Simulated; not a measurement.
# Dielectric response of RbCl (110) films, part 2 of 5

Aim: the electronic and static ε of rocksalt RbCl (110) from films of several thicknesses in a field.

Plane-wave DFT, PBE, built-in PAW (the session's first sound run).

So far. Step 2 (Relaxing the film, 10 atoms, units 5): The gap is 4.16 eV, with the valence edge 5.61 eV and the conduction edge 1.45 eV under the upper vacuum level.

## (3) Single point on the relaxed film, 10 atoms, units 5

The film was relaxed beforehand; a single point on the relaxed positions gives its levels and potential.

Input file input.yaml:

```yaml
crystal:
  lattice:
    - [4.65276262, 0.0, 0.0]
    - [0.0, 6.58, 0.0]
    - [0.0, 0.0, 27.3055252404]
  atoms:
    - { symbol: Rb, position: [0.5, 0.5, 0.3285007234] }
    - { symbol: Cl, position: [0.5, 0.0, 0.3269505507] }
    - { symbol: Rb, position: [0.0, 0.0, 0.4104011226] }
    - { symbol: Cl, position: [0.0, 0.5, 0.4108835682] }
    - { symbol: Rb, position: [0.5, 0.5, 0.4999999986] }
    - { symbol: Cl, position: [0.5, 0.0, 0.5000000022] }
    - { symbol: Rb, position: [0.0, 0.0, 0.589598876] }
    - { symbol: Cl, position: [0.0, 0.5, 0.5891164331] }
    - { symbol: Rb, position: [0.5, 0.5, 0.6714992749] }
    - { symbol: Cl, position: [0.5, 0.0, 0.6730494503] }
kpoints:
  mp_grid: { grid: [6, 4, 1] }
hamiltonian:
  xc: pbe
scf:
  occupations: { method: fixed }
  convergence: { dr2_threshold: 1.0e-09 }
efield:
  axis: 3
  dipole_correction: true
  ramp_position: 0.97
  ramp_width: 0.06
output:
  eigenvalues: true
  write_potential: true
  write_density: true
  volumetric_format: npy
```

On the command line:

```bash
$ dft run input.yaml --threads 4 --pin off --max-ram 8192MiB --backend cpu --events-out ev --progress --plain --runs-dir out
```

Numbers of over 12 decimals in the logs are rounded to 6 here.

The log of the run:

```text
[...]
Crystal: 10 atoms, lattice volume = 835.964 Å³
Basis set: ecut = 420 eV, 16305 PW (Γ)
Bands: 50, of which v1, the nominal top of the filled ones, is band 40 counted from 1 (39 counted from 0)
Symmetry: 4 space group operations
k-points: 12 of 24
[...]
SCF iter   1: F=—  HF=-21752.948663 eV  |F-HF|=—  |Δ(HF+E_count)|=         —  Δρ=5.76e-4  dr2=1.28e-2  ethr=1.77e-3  p=-0.000 e·Å  D=-1.76e-8 V/Å  ΔV_dip=0.00 eV  dr2_dipole=1.20e-10  V_vac-E_F(+/−)=5.49/5.49 eV  ⟨swp⟩=6.9  Hψ=2241  notcnv=0  defer=90
[...]
SCF iter   8: F=-21752.950227 eV  HF=-21752.950227 eV  |F-HF|=2.18e-11  |Δ(HF+E_count)|=   1.17e-9  Δρ=8.42e-8  dr2=7.13e-11  ethr=1.25e-12  p=-0.000 e·Å  D=-1.84e-8 V/Å  ΔV_dip=0.00 eV  dr2_dipole=1.67e-15  V_vac-E_F(+/−)=5.61/5.61 eV  ⟨swp⟩=19.9  Hψ=3403  notcnv=0
the search or the solves at the SCF's close seem to have found levels that the self-consistency loop had missed (the run counts 1). By its estimate they hold under 1e-12 electrons; where the run keeps them, the occupations were computed again with them
SCF 1 converged in 8 iterations: F = -21752.950227 eV  dr2 = 7.13e-11
[...]
SCF converged after 8 iterations
Free energy (F): -21752.950227 eV
[...]
Internal energy: -21752.950227 eV  (E = F + TS)
E sigma→0 (E₀):  -21752.950227 eV
Fermi energy:    -2.559048 eV
Dipole field:    D = -0.000000 V/Å  (p = -0.000000 e·Å, saw-weighted, corrected)
Work function:   Φ+ = 5.6093 eV   Φ− = 5.6093 eV
[...]
--- Band table (eV; the first three rows and the last of 12) ---
  k-point 0: bands = [... 36 lower, -2.7850, -2.7300, -2.5761, -2.5590, 1.6029, 1.8177, 2.6686, 3.1804, ... 6 higher]
  k-point 1: bands = [... 36 lower, -2.8177, -2.7380, -2.5865, -2.5697, 1.9029, 2.0577, 2.9519, 3.3404, ... 6 higher]
  k-point 2: bands = [... 36 lower, -2.8203, -2.7467, -2.5967, -2.5803, 2.2927, 2.3833, 3.2480, 3.3838, ... 6 higher]
  k-point 11: bands = [... 36 lower, -2.8962, -2.8673, -2.7392, -2.7373, 3.5731, 3.5752, 4.1527, 4.1564, ... 6 higher]
```

It took 16 s on 4 threads of Arm Neoverse V1, shared host; peak memory 1.4 GiB; 63 s of CPU time.

Numbers from this step:

```yaml
dipole_along_the_normal: -2.09e-7 e·Å
```

Running mean over 2.326 Å of the planar mean; the ramp of the sawtooth is left out. Electron's electrostatic potential energy less the highest filled level against z:

```tsv
z (Å)	electron's electrostatic potential energy less the highest filled level (eV)
3.5	5.61
4.0	5.61
4.5	5.61
5.0	5.61
5.5	5.61
6.0	5.59
6.5	5.54
7.0	5.27
7.5	4.08
8.0	1.88
8.5	0.457
9.0	0.0942
9.5	-0.0859
10.0	-0.279
10.5	-0.176
11.0	-5.6e-4
11.5	0.0973
12.0	0.375
12.5	0.560
13.0	0.283
13.5	0.0952
14.0	0.133
14.5	0.419
15.0	0.543
15.5	0.237
16.0	0.0543
16.5	-0.0494
17.0	-0.251
17.5	-0.227
18.0	-0.00654
18.5	0.179
19.0	0.838
19.5	2.75
20.0	4.72
20.5	5.43
21.0	5.57
21.5	5.60
22.0	5.61
22.5	5.61
23.0	5.61
23.5	5.61
24.0	5.61
```

The gap is 4.16 eV, with the valence edge 5.61 eV and the conduction edge 1.45 eV under the upper vacuum level.

## (4) Atoms held, 10 atoms, units 5, field 0.1 V/Å

A sawtooth potential applies the field, turning back in the middle of the vacuum. With the dipole correction the typed value is the field outside the slab. The induced dipole is small, so the SCF threshold is tight.

Edit input.yaml of step 3 so:

```diff
@@ -22,3 +22,3 @@
   occupations: { method: fixed }
-  convergence: { dr2_threshold: 1.0e-09 }
+  convergence: { dr2_threshold: 1.0e-10 }
 efield:
@@ -28,4 +28,4 @@
   ramp_width: 0.06
+  amplitude: 0.1
 output:
-  eigenvalues: true
   write_potential: true
```

The log of the run:

```text
[...]
Crystal: 10 atoms, lattice volume = 835.964 Å³
Basis set: ecut = 420 eV, 16305 PW (Γ)
Bands: 50, of which v1, the nominal top of the filled ones, is band 40 counted from 1 (39 counted from 0)
Symmetry: 4 space group operations
k-points: 12 of 24
[...]
SCF iter   1: F=—  HF=-21755.828415 eV  |F-HF|=—  |Δ(HF+E_count)|=         —  Δρ=1.82e-2  dr2=8.09e0  ethr=3.10e-3  p=0.205 e·Å  D=4.44e-2 V/Å  ΔV_dip=-1.21 eV  dr2_dipole=3.82e-3  V_vac-E_F(+/−)=10.11/8.83 eV  ⟨swp⟩=6.3  Hψ=2348  notcnv=0  defer=85
[...]
SCF iter  11: F=-21752.956225 eV  HF=-21752.956225 eV  |F-HF|=4.73e-11  |Δ(HF+E_count)|=  4.26e-10  Δρ=7.45e-8  dr2=2.29e-11  ethr=1.00e-12  p=0.120 e·Å  D=2.60e-2 V/Å  ΔV_dip=-0.71 eV  dr2_dipole=3.92e-15  V_vac-E_F(+/−)=6.28/4.49 eV  ⟨swp⟩=20.8  Hψ=3773  notcnv=0
SCF 1 converged in 11 iterations: F = -21752.956225 eV  dr2 = 2.29e-11
[...]
SCF converged after 11 iterations
[...]
Free energy (F): -21752.956225 eV
[...]
Internal energy: -21752.956225 eV  (E = F + TS)
E sigma→0 (E₀):  -21752.956225 eV
Fermi energy:    -2.368640 eV
Dipole field:    D = 0.025966 V/Å  (p = 0.119958 e·Å, saw-weighted, corrected)
Work function:   not extracted (applied field tilts the vacuum); planar V_es + V_field profile in the machine report
[...]
--- Band table (eV; the first three rows and the last of 12) ---
  k-point 0: bands = [... 36 lower, -2.7653, -2.5849, -2.5781, -2.3686, 1.4240, 1.9507, 2.5398, 2.9328, ... 6 higher]
  k-point 1: bands = [... 36 lower, -2.7759, -2.7685, -2.5806, -2.3791, 1.6860, 2.2356, 2.7968, 3.1393, ... 6 higher]
  k-point 2: bands = [... 36 lower, -2.9323, -2.7863, -2.5862, -2.3894, 2.0407, 2.6131, 2.9451, 3.3627, ... 6 higher]
  k-point 11: bands = [... 36 lower, -2.9431, -2.8815, -2.6861, -2.5344, 3.2920, 3.8124, 3.8492, 4.2181, ... 6 higher]
```

It took 19 s on 4 threads; peak memory 1.4 GiB.

Numbers from this step:

| Item | Value |
| --- | --- |
| gap on the k-mesh | 3.793 eV |
| dipole along the normal | 0.1200 e·Å |

The dipole is 0.120 e·Å, and the gap on the mesh 3.793 eV.

## (5) Single point, 10 atoms, units 5, field -0.1 V/Å

Edit input.yaml of step 4 so:

```diff
@@ -28,3 +28,3 @@
   ramp_width: 0.06
-  amplitude: 0.1
+  amplitude: -0.1
 output:
```

The log of the run:

```text
[...]
Crystal: 10 atoms, lattice volume = 835.964 Å³
Basis set: ecut = 420 eV, 16305 PW (Γ)
Bands: 50, of which v1, the nominal top of the filled ones, is band 40 counted from 1 (39 counted from 0)
Symmetry: 4 space group operations
k-points: 12 of 24
[...]
k-point 0: bands = [... 36 lower, -2.7653, -2.5849, -2.5781, -2.3686, 1.4240, 1.9507, 2.5398, 2.9328, ... 6 higher]
  k-point 1: bands = [... 36 lower, -2.7759, -2.7685, -2.5806, -2.3791, 1.6860, 2.2356, 2.7968, 3.1393, ... 6 higher]
  k-point 2: bands = [... 36 lower, -2.9323, -2.7863, -2.5862, -2.3894, 2.0407, 2.6131, 2.9451, 3.3627, ... 6 higher]
  k-point 11: bands = [... 36 lower, -2.9431, -2.8815, -2.6861, -2.5344, 3.2920, 3.8124, 3.8492, 4.2181, ... 6 higher]
[key lines of the parts left out:]
SCF converged after 11 iterations
Free energy (F): -21752.956225 eV
Fermi energy:    -2.368640 eV
Dipole field:    D = -0.025966 V/Å  (p = -0.119959 e·Å, saw-weighted, corrected)
```

It took 19 s on 4 threads; peak memory 1.4 GiB.

The dipole is -0.120 e·Å, and the gap on the mesh 3.793 eV.

## (6) Response with the atoms held, 10 atoms, units 5

This step: plane-wave DFT, PBE, built-in PAW; response to a field along the normal, atoms held.

The two fields give this film's response with the atoms held: the electronic part.

This step gave:

```yaml
equivalent_conductor_thickness_p_eps_0ae: 7.090 Å
distance_between_the_outer_atoms: 9.450 Å
thickness: 11.63 Å
inner_field_over_outer_field: 0.4397
local_eps_in_the_middle: 2.274
```

Local field over the applied field, running mean. From the potentials at -0.1 and 0.1 V/Å; running mean over 2.326 Å, taken twice. Table of local field over applied field by z:

```tsv
z (Å)	local field over applied field
4	0.999
5	0.993
6	0.956
7	0.828
8	0.619
9	0.452
10	0.401
11	0.417
12	0.437
13	0.440
14	0.439
15	0.439
16	0.424
17	0.402
18	0.424
19	0.557
20	0.768
21	0.928
22	0.987
23	0.998
```

The induced electron density oscillates, so the rows of the table below give means over windows of 2.42 Å about each position, cut where the curve ends. Its maxima inside the range that stand out by 2 % of the span (Å: e/Å³ per V/Å): 8.1: 0.00283, 10.5: 0.00114, 12.9: 0.00166, 15.4: 0.00159, 17.6: 0.00143. Its minima: 9.7: -0.00143, 11.9: -0.00159, 14.4: -0.00166, 16.8: -0.00114, 19.2: -0.00283.

Electrons, planar mean, per unit field. Induced electron density against z; means over each step:

z (Å), induced electron density (e/Å³ per V/Å) and a bar from the least value:
```
     5.19    0.00006 ################
     7.61    0.00149 ##############################
    10.03   -0.00006 ##############
    12.45    0.00002 ###############
    14.87   -0.00001 ###############
    17.29    0.00006 ################
    19.71   -0.00148 
    22.13   -0.00006 ##############
```

By hand: between -0.1 and 0.1 V/Å the dipole changes by 0.2399 e·Å, a slope of 1.200 e·Å²/V. A perfect conductor of thickness t has p = ε₀AEt, so t = 180.95 × 1.200 / 30.615 = 7.09 Å (e/ε₀ = 180.95 V·Å, A in Å²).

The induced dipole is that of a conductor 7.09 Å thick.

## (7) Field on, atoms free, 10 atoms, field 0.05 V/Å

This step: plane-wave DFT, PBE, built-in PAW.

Now the atoms may follow the field. A weak field makes forces of meV/Å to tens of meV/Å, so the force tolerance is set well below the usual one.

Edit input.yaml of step 5 so:

```diff
@@ -28,3 +28,6 @@
   ramp_width: 0.06
-  amplitude: -0.1
+  amplitude: 0.05
+relax:
+  f_tol: 0.0006
+  max_steps: 70
 output:
```

The log of the run:

```text
[...]
Crystal: 10 atoms, lattice volume = 835.964 Å³
Basis set: ecut = 420 eV, 16305 PW (Γ), exchange–correlation on 64×90×384 points (8 copies of the dense FFT grid, shifted against one another)
Bands: 50, of which v1, the nominal top of the filled ones, is band 40 counted from 1 (39 counted from 0)
Symmetry: 4 space group operations
k-points: 12 of 24
[...]
SCF iter   1: F=—  HF=-21755.822184 eV  |F-HF|=—  |Δ(HF+E_count)|=         —  Δρ=1.82e-2  dr2=8.08e0  ethr=3.10e-3  p=0.103 e·Å  D=2.22e-2 V/Å  ΔV_dip=-0.61 eV  dr2_dipole=9.58e-4  V_vac-E_F(+/−)=9.81/9.17 eV  ⟨swp⟩=6.3  Hψ=2364  notcnv=0  defer=86
[...]
SCF iter  11: F=-21752.951636 eV  HF=-21752.951636 eV  |F-HF|=6.55e-11  |Δ(HF+E_count)|=  6.29e-10  Δρ=6.27e-8  dr2=1.67e-11  ethr=1.00e-12  p=0.060 e·Å  D=1.30e-2 V/Å  ΔV_dip=-0.35 eV  dr2_dipole=1.71e-14  V_vac-E_F(+/−)=5.95/5.05 eV  ⟨swp⟩=7.2  Hψ=3378  notcnv=0
SCF 1 converged in 11 iterations: F = -21752.951636 eV  dr2 = 1.67e-11
[...]
relax step   1: F+E_penalty+E_count = -21752.95163634 eV  Δ(F+E_penalty+E_count) = +0.000e0 eV  max|allowed force component| = 2.695e-2 eV/Å  Δτ_max = 0.0000 Å  (11 SCF iters, accepted)
[...]
SCF iter   8: F=-21752.952492 eV  HF=-21752.952492 eV  |F-HF|=2.91e-11  |Δ(HF+E_count)|=  3.13e-10  Δρ=3.66e-8  dr2=7.42e-12  ethr=1.00e-12  p=0.088 e·Å  D=1.91e-2 V/Å  ΔV_dip=-0.52 eV  dr2_dipole=4.13e-14  V_vac-E_F(+/−)=5.92/5.19 eV  ⟨swp⟩=6.0  Hψ=2917  notcnv=0
SCF 2 converged in 8 iterations: F = -21752.952492 eV  dr2 = 7.42e-12
relax step   2: F+E_penalty+E_count = -21752.95249202 eV  Δ(F+E_penalty+E_count) = -8.557e-4 eV  max|allowed force component| = 7.257e-3 eV/Å  Δτ_max = 0.0115 Å  (8 SCF iters, accepted)
SCF iter   1: F=—  HF=-21752.952281 eV  |F-HF|=—  |Δ(HF+E_count)|=         —  Δρ=3.15e-5  dr2=4.76e-5  ethr=3.80e-7  p=0.088 e·Å  D=1.91e-2 V/Å  ΔV_dip=-0.52 eV  dr2_dipole=2.97e-5  V_vac-E_F(+/−)=5.92/5.19 eV  ⟨swp⟩=4.2  Hψ=1080  notcnv=0  defer=96
[...]
SCF iter   7: F=-21752.952532 eV  HF=-21752.952532 eV  |F-HF|=2.18e-11  |Δ(HF+E_count)|=  3.46e-10  Δρ=5.68e-8  dr2=1.13e-11  ethr=1.00e-12  p=0.096 e·Å  D=2.07e-2 V/Å  ΔV_dip=-0.57 eV  dr2_dipole=1.26e-13  V_vac-E_F(+/−)=5.91/5.23 eV  ⟨swp⟩=6.0  Hψ=2984  notcnv=0
SCF 3 converged in 7 iterations: F = -21752.952532 eV  dr2 = 1.13e-11
relax step   3: F+E_penalty+E_count = -21752.95253246 eV  Δ(F+E_penalty+E_count) = -4.043e-5 eV  max|allowed force component| = 6.423e-4 eV/Å  Δτ_max = 0.0027 Å  (7 SCF iters, accepted)
SCF iter   1: F=—  HF=-21752.952533 eV  |F-HF|=—  |Δ(HF+E_count)|=         —  Δρ=1.63e-6  dr2=6.20e-8  ethr=3.36e-9  p=0.096 e·Å  D=2.07e-2 V/Å  ΔV_dip=-0.57 eV  dr2_dipole=3.69e-9  V_vac-E_F(+/−)=5.91/5.23 eV  ⟨swp⟩=2.6  Hψ=1001  notcnv=0  defer=92
[...]
SCF iter   4: F=-21752.952533 eV  HF=-21752.952533 eV  |F-HF|=4.73e-11  |Δ(HF+E_count)|=   1.32e-9  Δρ=6.28e-8  dr2=3.40e-11  ethr=1.00e-12  p=0.096 e·Å  D=2.07e-2 V/Å  ΔV_dip=-0.57 eV  dr2_dipole=8.37e-13  V_vac-E_F(+/−)=5.91/5.23 eV  ⟨swp⟩=5.2  Hψ=3502  notcnv=0
SCF 4 converged in 4 iterations: F = -21752.952533 eV  dr2 = 3.40e-11
relax step   4: F+E_penalty+E_count = -21752.95253275 eV  Δ(F+E_penalty+E_count) = -2.869e-7 eV  max|allowed force component| = 2.265e-4 eV/Å  Δτ_max = 0.0002 Å  (4 SCF iters, accepted)
NSCF: frozen V_eff on 12 k-points
[...]
SCF converged after 4 iterations
[...]
Free energy (F): -21752.952533 eV
[...]
Internal energy: -21752.952533 eV  (E = F + TS)
E sigma→0 (E₀):  -21752.952533 eV
Fermi energy:    -2.533300 eV
Dipole field:    D = 0.020743 V/Å  (p = 0.095831 e·Å, saw-weighted, corrected)
Work function:   not extracted (applied field tilts the vacuum); planar V_es + V_field profile in the machine report
[...]
--- Forces (eV/Å), atoms counted from 1 ---
  atom   1  Rb     0.00000000     0.00000000    -0.00016181
  atom   2  Cl     0.00000000     0.00000000    -0.00013362
  atom   3  Rb     0.00000000     0.00000000     0.00021649
  atom   4  Cl     0.00000000     0.00000000     0.00022697
  atom   5  Rb     0.00000000     0.00000000    -0.00018980
  atom   6  Cl     0.00000000     0.00000000    -0.00013296
  atom   7  Rb     0.00000000     0.00000000     0.00017598
  atom   8  Cl     0.00000000     0.00000000     0.00019696
  atom   9  Rb     0.00000000     0.00000000    -0.00012274
  atom  10  Cl     0.00000000     0.00000000    -0.00007080
  max |Σ_I F_I| component: 4.67e-6 eV/Å
--- Band table (eV; the first three rows and the last of 12) ---
  k-point 0: bands = [... 36 lower, -2.7486, -2.7193, -2.6015, -2.5333, 1.5895, 1.8278, 2.6574, 3.1241, ... 6 higher]
  k-point 1: bands = [... 36 lower, -2.8298, -2.7257, -2.6120, -2.5439, 1.8832, 2.0744, 2.9393, 3.3024, ... 6 higher]
  k-point 2: bands = [... 36 lower, -2.8334, -2.7334, -2.6223, -2.5543, 2.2644, 2.4103, 3.2063, 3.4123, ... 6 higher]
  k-point 11: bands = [... 36 lower, -2.9197, -2.8438, -2.7763, -2.7002, 3.5119, 3.6377, 4.0768, 4.2296, ... 6 higher]
--- Relaxed structure (4 steps of the walk, 4 accepted, 0 SCFs on fresh bases) ---
  F+E_penalty+E_count = -21752.95253275 eV   max|allowed force component| = 2.265e-4 eV/Å
  atoms:
    - { symbol: Rb, position: [0.5, 0.5, 0.328985] }
    - { symbol: Cl, position: [0.5, 0.0, 0.326426] }
    - { symbol: Rb, position: [0.0, 0.0, 0.410320] }
    - { symbol: Cl, position: [0.0, 0.5, 0.410985] }
    - { symbol: Rb, position: [0.5, 0.5, 0.500452] }
    - { symbol: Cl, position: [0.5, 0.0, 0.499547] }
    - { symbol: Rb, position: [0.0, 0.0, 0.589503] }
    - { symbol: Cl, position: [0.0, 0.5, 0.589245] }
    - { symbol: Rb, position: [0.5, 0.5, 0.671990] }
    - { symbol: Cl, position: [0.5, 0.0, 0.672547] }
```

Elapsed: 44 s, on 4 threads; peak memory 1.3 GiB; 2.8 min of CPU time.

Step by step:

```tsv
step	energy less that of the first step (eV)	largest force component (eV/Å)
1	0.0000	0.0269
2	-0.0009	0.0073
3	-0.0009	0.0006
4	-0.0009	0.0002
```

The run keeps the 4 symmetry operations that it works with, so distortions that break them were not tested.

The atoms that moved most (Å):

```tsv
atom	dx	dy	dz	length
Cl2	0.000	0.000	-0.014	0.014
Cl10	0.000	0.000	-0.014	0.014
Rb9	0.000	0.000	0.013	0.013
Rb1	0.000	0.000	0.013	0.013
Cl6	0.000	0.000	-0.012	0.012
Rb5	0.000	0.000	0.012	0.012
```

Final coordinates:

```xyz
10
Lattice="4.6528 0.0000 0.0000 0.0000 6.5800 0.0000 0.0000 0.0000 27.3055" Properties=species:S:1:pos:R:3
Rb    2.3264    3.2900    8.9831
Cl    2.3264    0.0000    8.9132
Rb    0.0000    0.0000   11.2040
Cl    0.0000    3.2900   11.2222
Rb    2.3264    3.2900   13.6651
Cl    2.3264    0.0000   13.6404
Rb    0.0000    0.0000   16.0967
Cl    0.0000    3.2900   16.0896
Rb    2.3264    3.2900   18.3490
Cl    2.3264    0.0000   18.3643
```

This step gave:

* gap on the k-mesh: 4.123 eV
* dipole along the normal: 0.09583 e·Å

The relaxation took 4 steps and lowered the energy by 9.0e-4 eV; the largest force on the free atoms ends at 2.3e-4 eV/Å.

The dipole is 0.0958 e·Å, and the gap on the mesh 4.123 eV.

## (8) Field on, atoms free, 10 atoms, field -0.05 V/Å

The opposite sign, again from the field-free geometry; the difference of the two cancels what relaxes without a field.

Edit input.yaml of step 7 so:

```diff
@@ -28,3 +28,3 @@
   ramp_width: 0.06
-  amplitude: 0.05
+  amplitude: -0.05
 relax:
```

The log of the run:

```text
[...]
Crystal: 10 atoms, lattice volume = 835.964 Å³
Basis set: ecut = 420 eV, 16305 PW (Γ), exchange–correlation on 64×90×384 points (8 copies of the dense FFT grid, shifted against one another)
Bands: 50, of which v1, the nominal top of the filled ones, is band 40 counted from 1 (39 counted from 0)
Symmetry: 4 space group operations
k-points: 12 of 24
[...]
- { symbol: Cl, position: [0.5, 0.0, 0.327453] }
    - { symbol: Rb, position: [0.0, 0.0, 0.410497] }
    - { symbol: Cl, position: [0.0, 0.5, 0.410755] }
    - { symbol: Rb, position: [0.5, 0.5, 0.499548] }
    - { symbol: Cl, position: [0.5, 0.0, 0.500453] }
    - { symbol: Rb, position: [0.0, 0.0, 0.589680] }
    - { symbol: Cl, position: [0.0, 0.5, 0.589015] }
    - { symbol: Rb, position: [0.5, 0.5, 0.671015] }
    - { symbol: Cl, position: [0.5, 0.0, 0.673574] }
[key lines of the parts left out:]
SCF converged after 4 iterations
Free energy (F): -21752.952533 eV
Fermi energy:    -2.533300 eV
Dipole field:    D = -0.020743 V/Å  (p = -0.095831 e·Å, saw-weighted, corrected)
```

Wall time 44 s (4 threads); peak memory 1.3 GiB; 2.9 min of CPU time.

The steps of the relaxation:

```tsv
step	energy less that of the first step (eV)	largest force component (eV/Å)
1	0.0000	0.0269
2	-0.0009	0.0073
3	-0.0009	0.0006
4	-0.0009	0.0002
```

Forces are held to the 4 operations that the run works with; a distortion that breaks them can't arise in this run.

The atoms that moved most (Å):

```tsv
atom	dx	dy	dz	length
Cl10	0.000	0.000	0.014	0.014
Cl2	0.000	0.000	0.014	0.014
Rb1	0.000	0.000	-0.013	0.013
Rb9	0.000	0.000	-0.013	0.013
Cl6	0.000	0.000	0.012	0.012
Rb5	0.000	0.000	-0.012	0.012
```

The relaxation took 4 steps and lowered the energy by 9.0e-4 eV; the largest force on the free atoms ends at 2.3e-4 eV/Å.

The dipole is -0.0958 e·Å, and the gap on the mesh 4.123 eV.

(Part 2 of 5 ends here.)

[Logs are printed without paths, hosts, clocks, repeated set-up lines and the standing remarks that a program may print on its own settings, such as how far it seeks lower states.]

[Hosts, paths, dates, database ids (printed as entryN), source tags and the programs' standing remarks are cut or masked in the printed files.]

[Maps of the electrostatic potential energy from the program leave out the sawtooth potential of an applied field or a dipole correction, so their vacuum need not be flat; planar profiles and work functions include it.]
